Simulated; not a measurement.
# SnTe2 monolayer (2H), mode at q = (0.333, 0.333, 0) of 30.8i cm⁻¹, pattern of space group no. 150: energy from the parent against largest atomic shift, fitted and tested on a withheld row

System: SnTe2 monolayer (2H), mode at q = (0.333, 0.333, 0) of 30.8i cm⁻¹, pattern of space group no. 150, 3 Sn and 6 Te in the cell. Cell as run: a = 6.580, b = 6.580, c = 32.409 Å, angles 90.0, 90.0, 60.0°, 9 atoms. From the study “SnTe2 monolayer (2H): a soft mode frozen in”.

Method: DFT PBE, scalar-relativistic, plane waves, PAW. Settings shared by all rows: cutoff 420 eV, Methfessel-Paxton occupations, smearing width 0.15 eV. Each path keeps the symmetry of its pattern, so a lower phase may lie along a pattern not tried. In a sheet or slab the interpolated bending branch near Γ is rough, since the rotational sum rule isn't imposed. Spin-orbit coupling is left out, which can matter for the heavy elements here. A phonon run warned that its eigensolver left some bands unconverged in a pass. The starting cell was built on a prototype and not taken from a measurement.

Results; the value marked ? is withheld:

```
largest atomic shift (Å)  energy from the parent (meV/atom)
                       0                               0.00
                    0.04                              -0.25
                    0.08                              -0.97
                    0.14                              -2.82
                    0.22                                  ?
                    0.32                             -10.98
                    0.45                             -12.18
                     0.6                               0.72
```

Q: What energy from the parent should the row at largest atomic shift = 0.22 Å hold? Fit a suitable law to the other rows.

**Law.** Measured from the parent, where it is zero, the energy is expanded in even powers of the amplitude, as for a mode whose two signs are alike. In symbols, E = c2 u² + c4 u⁴ + c6 u⁶, with energy from the parent in meV/atom.

**Fit.** Least squares on 6 rows gives c2 = -159.774, c4 = 545.615 and c6 = -267.29.

```
largest atomic shift (Å)  computed      fit  computed − fit
                    0.04     -0.25   -0.254           0.004
                    0.08     -0.97   -1.000           0.030
                    0.14     -2.82   -2.924           0.104
                    0.32    -10.98  -10.927          -0.053
                    0.45    -12.18  -12.200           0.020
                     0.6      0.72    0.722          -0.002
```

The quadratic term is negative, so the parent is unstable along this mode; the fit's minimum lies at u = 0.409 Å, 12.7 meV/atom down.

**Prediction.** At largest atomic shift = 0.22 Å the law predicts -6.485 meV/atom. The computed value is -6.32 meV/atom, 0.165 above the prediction (2.5 % of it). The row lies between fitted rows, so this is an interpolation. The miss is 3.3 times the rms residual of the fit, 0.050.

Measured cost of this study's runs, whether or not they are used above (PBE, SnTe2, cutoff 420 eV), all on 8 threads of Arm Neoverse V2, shared host:

| run | atoms | k-mesh | q-mesh | runs | wall time |
| --- | --- | --- | --- | --- | --- |
| SCF | 3 | 6×6×1 | – | 1 | 1.4 s |
| cell relaxation | 3 | 6×6×1 | – | 1 | 9 s |
| cell relaxation | 3 | 12×12×1 | – | 2 | 20 to 25 s each |
| DFPT phonons | 3 | 12×12×1 | – | 1 | 56 s |
| DFPT phonons | 3 | 12×12×1 | 3×3×1 | 1 | 3.4 min |
| SCF | 9 | 6×6×1 | – | 14 | 8.3 to 15 s each |

[Logs are printed without paths, hosts, clocks, repeated set-up lines and the standing remarks that a program may print on its own settings, such as how far it seeks lower states.]

[Hosts, paths, dates, database ids (printed as entryN), source tags and the programs' standing remarks are cut or masked in the printed files.]
